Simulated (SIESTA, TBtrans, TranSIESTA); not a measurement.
# Green-function transport: 7 atomic layers of GaP(001), P-terminated, between Al(100) leads (partly relaxed at zero bias, lead layers held), part 2 of 4

Aim: how much does the transmission of 7 atomic layers of GaP(001), P-terminated, between Al(100) leads (partly relaxed at zero bias, lead layers held) hang on the level of theory, and what does each level cost? The current runs along the third cell vector; the first and last atoms are layers of the leads.

SIESTA 5.4.2, TranSIESTA 5.4.2 and TBtrans 5.4.2; PBE, numerical atomic orbitals (DZP), PseudoDojo norm-conserving files converted to PSML; periodic bulk run (the session's first sound run).

So far. Step 2 (Relaxation with the leads held): One of the self-consistent cycles on the way hit its cap; the geometry one move past that of the least force is carried on. Step 3 (The electrode): SIESTA lists orbital radii in bohr. The longest on the lead's atoms, 7.97 bohr, is 4.22 Å, so two such orbitals overlap up to 8.43 Å; the nearest atoms of layers two apart are 10.30 Å apart. The projectors of the pseudopotentials let the Hamiltonian reach a little farther than the overlap.

**4. Self-consistent junction, 0 V**

This step: PBE, numerical atomic orbitals (DZP), PseudoDojo norm-conserving files converted to PSML; open system by non-equilibrium Green functions (TranSIESTA 5.4.2).

System of this step: 7 atomic layers of GaP(001), P-terminated, between Al(100) leads as built, then partly relaxed. The cell holds 33 atoms: 26 Al, 4 P and 3 Ga. Cell: a = 4.040 Å, b = 4.040 Å, c = 34.671 Å, α = 90.0°, β = 90.0°, γ = 90.0°. Regions: left electrode layer, 8 atoms (8 Al); scattering region, 17 atoms (10 Al, 4 P and 3 Ga); right electrode layer, 8 atoms (8 Al). The structure's axis is c.

Now the junction itself. A periodic cycle gives a start, then the density is found from Green functions with open boundaries, summed on a complex contour that starts below the deepest valence shell.

Input file DEV.fdf:

```
SystemLabel DEV
NumberOfAtoms 33
NumberOfSpecies 3
%block ChemicalSpeciesLabel
  1 13 Al
  2 15 P
  3 31 Ga
%endblock ChemicalSpeciesLabel
LatticeConstant 1.0 Ang
%block LatticeVectors
  4.040000 0.000000 0.000000
  0.000000 4.040000 0.000000
  0.000000 0.000000 34.671035
%endblock LatticeVectors
AtomicCoordinatesFormat Ang
%block AtomicCoordinatesAndAtomicSpecies
  0.000000 0.000000 1.010000 1
  2.020000 2.020000 1.010000 1
  2.020000 0.000000 3.030000 1
  0.000000 2.020000 3.030000 1
  0.000000 0.000000 5.050000 1
  2.020000 2.020000 5.050000 1
  2.020000 0.000000 7.070000 1
  0.000000 2.020000 7.070000 1
  0.000000 0.000000 9.012245 1
  2.020000 2.020000 9.095866 1
  2.020000 0.000000 10.875851 1
  0.000000 2.020000 10.993260 1
  0.000000 0.000000 12.486989 2
  2.020000 0.000000 13.790902 3
  2.020000 2.020000 15.028380 2
  0.000000 2.020000 16.325467 3
  0.000000 0.000000 17.622897 2
  2.020000 0.000000 18.860753 3
  2.020000 2.020000 20.166495 2
  2.020000 0.000000 21.778169 1
  0.000000 2.020000 21.659915 1
  0.000000 0.000000 23.561752 1
  2.020000 2.020000 23.649184 1
  2.020000 0.000000 25.597003 1
  0.000000 2.020000 25.605271 1
  0.000000 0.000000 27.601035 1
  2.020000 2.020000 27.601035 1
  2.020000 0.000000 29.621035 1
  0.000000 2.020000 29.621035 1
  0.000000 0.000000 31.641035 1
  2.020000 2.020000 31.641035 1
  2.020000 0.000000 33.661035 1
  0.000000 2.020000 33.661035 1
%endblock AtomicCoordinatesAndAtomicSpecies
XC.Functional GGA
XC.Authors PBE
PAO.BasisSize DZP
PAO.EnergyShift 0.01 Ry
PAO.SplitNorm 0.15
Mesh.Cutoff 250 Ry
ElectronicTemperature 300 K
Spin non-polarized
MaxSCFIterations 200
SCF.MustConverge true
SCF.DM.Tolerance 0.002
SCF.H.Tolerance 0.03 eV
TS.SCF.DM.Tolerance 0.0001
TS.SCF.H.Tolerance 2.205e-04 Ry
SCF.Mixer.Method Pulay
SCF.Mixer.Weight 0.05
SCF.Mixer.History 10
WriteMullikenPop 1
%block kgrid.MonkhorstPack
  6 0 0 0.0
  0 6 0 0.0
  0 0 2 0.0
%endblock kgrid.MonkhorstPack
%block TS.Elecs
  Left
  Right
%endblock TS.Elecs
%block TS.Elec.Left
  HS ELEC.TSHS
  DM-init bulk
  chemical-potential Left
  semi-inf-direction -A3
  electrode-position 1
  bulk true
  Eta 0.0001 eV
  Out-of-core true
  tbt.Out-of-core false
%endblock TS.Elec.Left
%block TS.Elec.Right
  HS ELEC.TSHS
  DM-init bulk
  chemical-potential Right
  semi-inf-direction +A3
  electrode-position end -1
  bulk true
  Eta 0.0001 eV
  Out-of-core true
  tbt.Out-of-core false
%endblock TS.Elec.Right
%block TS.ChemPots
  Left
  Right
%endblock TS.ChemPots
%block TS.ChemPot.Left
  mu V/2
  contour.eq
    begin
      C-Left
      T-Left
    end
%endblock TS.ChemPot.Left
%block TS.Contour.C-Left
  part circle
  from -40.0 eV + V/2 to -10 kT + V/2
  points 25
  method g-legendre
%endblock TS.Contour.C-Left
%block TS.Contour.T-Left
  part tail
  from prev to inf
  points 10
  method g-fermi
%endblock TS.Contour.T-Left
%block TS.ChemPot.Right
  mu -V/2
  contour.eq
    begin
      C-Right
      T-Right
    end
%endblock TS.ChemPot.Right
%block TS.Contour.C-Right
  part circle
  from -40.0 eV - V/2 to -10 kT - V/2
  points 25
  method g-legendre
%endblock TS.Contour.C-Right
%block TS.Contour.T-Right
  part tail
  from prev to inf
  points 10
  method g-fermi
%endblock TS.Contour.T-Right
TS.Elecs.Neglect.Principal true
TS.Contours.Eq.Pole 2.5 eV
%block TS.Contours.nEq
  neq
%endblock TS.Contours.nEq
%block TS.Contour.nEq.neq
  part line
  from -|V|/2 - 5 kT to |V|/2 + 5 kT
  delta 0.02 eV
  method mid-rule
%endblock TS.Contour.nEq.neq
Diag.ParallelOverK true
SaveElectrostaticPotential true
DM.UseSaveDM true
SolutionMethod transiesta
TS.Voltage 0 eV
TS.SCF.dQ.Converge false
TS.Contours.nEq.Eta 0.005 eV
```

Run with:

```
> OMP_NUM_THREADS=1 mpirun -n 4 siesta DEV.fdf > dzp.scf0.out
```

Output:

```text
[set-up: chosen lines alone; mixer, timer, moment and ruler lines and repeats of a warning are left out throughout]
                           *  WELCOME TO SIESTA  *
reinit: Reading from file DEV.fdf
reinit: System Label: DEV
Semicore shell(s) with 10 electrons included in the valence for Ga
# WARNING: This information might be incomplete!
siesta: System type = bulk
initatomlists: Number of atoms, orbitals, and projectors:     33   444   594
redata: Spin configuration                          = none
redata: Mesh Cutoff                                 =   250.0000 Ry
redata: Max. number of SCF Iter                     =      200
Total number of electrons:   137.000000
siesta: k-grid: Number of k-points = 46
Electrode: Left has very few k-points in the semi-infinite direction, at least 20 is recommended.
ts: Voltage                                         =    0.0000 Volts
ts: Electronic temperature                          =  300.000000 K
ts: Solution method                                 =    BTD
ts:           >> Electrodes <<
ts: >> Left
ts:   Semi-infinite direction for electrode         = negative wrt. E3
ts:   Chemical shift                                =    0.000000 eV
ts:   Electronic temperature                        =  300.000000 K
ts:   Bulk H, S in electrode region                 =    T
ts: >> Right
ts:   Semi-infinite direction for electrode         = positive wrt. E3
ts:   Chemical shift                                =    0.000000 eV
ts:   Electronic temperature                        =  300.000000 K
ts:   Bulk H, S in electrode region                 =    T
ts:            >> Residual contour <<
ts:    Number of poles                              =   16
ts:          >> Equilibrium contour <<
 Left principal cell is perfect!
 Right principal cell is perfect!
Attempting to read DM, EDM from TSDE file... Failed...
Attempting to read DM from file... Failed...
transiesta: Initialization run using siesta
InitMesh: MESH = 40 x 40 x 360 = 576000
InitMesh: Mesh cutoff (required, used) =   250.000   270.931 Ry
[...]
iscf     Eharris(eV)        E_KS(eV)     FreeEng(eV)     dDmax    Ef(eV) dHmax(eV)
   scf:    1    -8450.756707    -8598.390659    -8598.417014  1.727542 -4.467493 70.947810
   scf:    2    -7142.864065    -8203.305217    -8203.339287  0.248279 -5.747577245.584202
   scf:    3    -8619.928124    -8630.143002    -8630.165754  0.208592 -4.593866 10.459323
   scf:    4    -8630.989866    -8630.665838    -8630.689022  0.013572 -4.621681  9.814690
   scf:    5    -8630.332502    -8630.716415    -8630.739904  0.009001 -4.644548  9.232474
   scf:    6    -8631.398241    -8631.200320    -8631.224117  0.012522 -4.682429  5.340851
   scf:    7    -8631.105298    -8631.373710    -8631.399410  0.032233 -4.740710  5.446633
   scf:    8    -8631.700002    -8631.630377    -8631.655730  0.014127 -4.742269  1.368067
   scf:    9    -8629.044165    -8630.790897    -8630.815644  0.023104 -4.756269 12.156670
   scf:   10    -8621.290121    -8629.183086    -8629.212299  0.026690 -4.886597 19.144192
   scf:   11    -8632.435517    -8631.569911    -8631.596490  0.018254 -4.848477  4.185065
   scf:   12    -8631.443980    -8631.650976    -8631.676578  0.007529 -4.830432  2.439138
   scf:   13    -8631.427875    -8631.561903    -8631.587088  0.007065 -4.850271  4.419890
   scf:   14    -8631.711853    -8631.692681    -8631.718470  0.003984 -4.865644  0.337543
   scf:   15    -8631.693575    -8631.693392    -8631.719226  0.000460 -4.869095  0.059764
   scf:   16    -8631.693117    -8631.693379    -8631.719225  0.001220 -4.877259  0.133209
   scf:   17    -8631.693467    -8631.693525    -8631.719339  0.000380 -4.876364  0.052328
   scf:   18    -8631.693401    -8631.693479    -8631.719277  0.000239 -4.877459  0.115255
   scf:   19    -8631.693326    -8631.693513    -8631.719343  0.000301 -4.879810  0.067725
   scf:   20    -8631.693575    -8631.693555    -8631.719373  0.000120 -4.880434  0.010124
SCF Convergence by DM+H criterion
max |DM_out - DM_in|         :     0.0001196812
max |H_out - H_in|      (eV) :     0.0101241908
SCF cycle converged after 20 iterations
[...]
*  WELCOME TO TRANSIESTA  *
[...]
transiesta: Initializing bulk DM in electrodes.
[...]
transiesta: Charge distribution, target =    137.00000
Total charge                  [Q]  :    137.03331
Device                        [D]  :     86.61445
Left                          [E1] :    21.60762
Left                 / device [C1] :     2.39924
Right                         [E2] :    21.60762
Right                / device [C2] :     2.41200
Other                         [O]  :      2.39238
Excess charge                [dQ]  :  3.33075E-02
ts-q:         D        E1        C1        E2        C2         dQ
ts-q:    87.985    21.608     2.493    21.608     2.533  0.162E+01
[...]
iscf     Eharris(eV)        E_KS(eV)     FreeEng(eV)     dDmax    Ef(eV) dHmax(eV)
ts-scf:    1    -9153.533942    -9155.101239    -9155.101239  0.311154 -4.880434 18.481936
ts-q:   850.863    21.608  -248.187    21.608 -1284.668 -0.773E+03
[... further lines left out ...]
ts-q:    86.824    21.608     2.218    21.608     2.345 -0.561E-02
ts-scf:   29    -9147.276498    -9147.200651    -9147.200651  0.001101 -4.880434  0.071648
ts-q:    86.816    21.608     2.221    21.608     2.348 -0.803E-02
ts-scf:   30    -9147.159279    -9147.180625    -9147.180625  0.002847 -4.880434  0.081611
ts-q:    86.814    21.608     2.221    21.608     2.351 -0.595E-02
ts-scf:   31    -9147.231297    -9147.205519    -9147.205519  0.001324 -4.880434  0.061538
ts-q:    86.819    21.608     2.223    21.608     2.349 -0.103E-02
ts-scf:   32    -9147.270943    -9147.236998    -9147.236998  0.002853 -4.880434  0.018115
ts-q:    86.818    21.608     2.223    21.608     2.349 -0.186E-02
ts-scf:   33    -9147.217315    -9147.227377    -9147.227377  0.000626 -4.880434  0.008420
ts-q:    86.818    21.608     2.223    21.608     2.350 -0.153E-02
ts-scf:   34    -9147.234886    -9147.231049    -9147.231049  0.000460 -4.880434  0.013296
ts-q:    86.818    21.608     2.223    21.608     2.349 -0.238E-02
ts-scf:   35    -9147.209347    -9147.220422    -9147.220422  0.000419 -4.880434  0.003526
ts-q:    86.818    21.608     2.223    21.608     2.349 -0.247E-02
ts-scf:   36    -9147.223036    -9147.221754    -9147.221754  0.000259 -4.880434  0.011744
ts-q:    86.818    21.608     2.223    21.608     2.349 -0.220E-02
ts-scf:   37    -9147.226554    -9147.224082    -9147.224082  0.000165 -4.880434  0.005204
ts-q:    86.818    21.608     2.223    21.608     2.349 -0.208E-02
ts-scf:   38    -9147.226368    -9147.225196    -9147.225196  0.000070 -4.880434  0.012012
ts-q:    86.818    21.608     2.223    21.608     2.349 -0.212E-02
ts-scf:   39    -9147.223596    -9147.224408    -9147.224408  0.000122 -4.880434  0.002747
ts-q:    86.818    21.608     2.223    21.608     2.349 -0.231E-02
ts-scf:   40    -9147.220982    -9147.222745    -9147.222745  0.000081 -4.880434  0.002417
SCF Convergence by DM+H criterion
max |DM_out - DM_in|         :     0.0000805456
max |H_out - H_in|      (eV) :     0.0024166181
     Q(TS) - Q(dev)          :    -0.0023117909
SCF cycle converged after 40 iterations
[...]
siesta: E_KS(eV) =            -8632.2050
[...]
Max    0.756219    constrained
[...]
Max    0.756219    constrained
[...]
transiesta: Charge distribution, target =    137.00000
Total charge                  [Q]  :    136.99769
Device                        [D]  :     86.81813
Left                          [E1] :    21.60762
Left                 / device [C1] :     2.22277
Right                         [E2] :    21.60762
Right                / device [C2] :     2.34916
Other                         [O]  :      2.39238
Excess charge                [dQ]  : -2.31179E-03
[...]
siesta: Final energy (eV):
siesta:  Band Struct. =   -1670.686336
siesta:       Kinetic =    6001.135439
siesta:       Hartree =   12572.038934
siesta:         Edftu =       0.000000
siesta:       Eso     =       0.000000
siesta:    Ext. field =       0.000000
siesta:         Exch. =   -2476.103119
siesta:         Corr. =    -226.805122
siesta:     Bulk bias =       0.000000
siesta:   Exch.-corr. =   -2702.908241
siesta:  Ion-electron =  -30699.412560
siesta:       Ion-ion =    6196.941404
siesta:       Ekinion =       0.000000
siesta: D3 dispersion =       0.000000
siesta:         Total =   -8632.205023
ts:         E-dN  =       0.000000
ts:     Band Stru =   -1247.960620
ts:       Kinetic =    5646.154394
ts:      Ion-elec =  -30859.449237
ts:         Total =   -9147.222745
siesta:         Fermi =      -4.880434
[...]
WARNING: BASIS_ENTHALPY and BASIS_HARRIS_ENTHALPY files are deprecated. They will be removed in future releases.
[...]
Job completed
Job completed
```

It took 9.6 min on 4 MPI ranks of Arm Neoverse V1, shared host; peak memory 1.7 GiB.

This step gave:

```
orbitals                         : 444
excess charge of the open region : -0.00231 e
```

The open region is not held to a fixed charge; it ends 0.0023 electron under neutrality, which is small. The largest force on an atom between the electrode layers and over 3 Å from them is 0.48 eV/Å.

(Continued in part 3 of 4.)

[Logs are printed without paths, hosts, clocks, repeated set-up lines and the standing remarks that a program may print on its own settings, such as how far it seeks lower states.]

[Hosts, paths, dates, database ids (printed as entryN), source tags and the programs' standing remarks are cut or masked in the printed files.]

[The hand estimate by Mott's formula is printed only where it lies within 25 % of the full integral.]
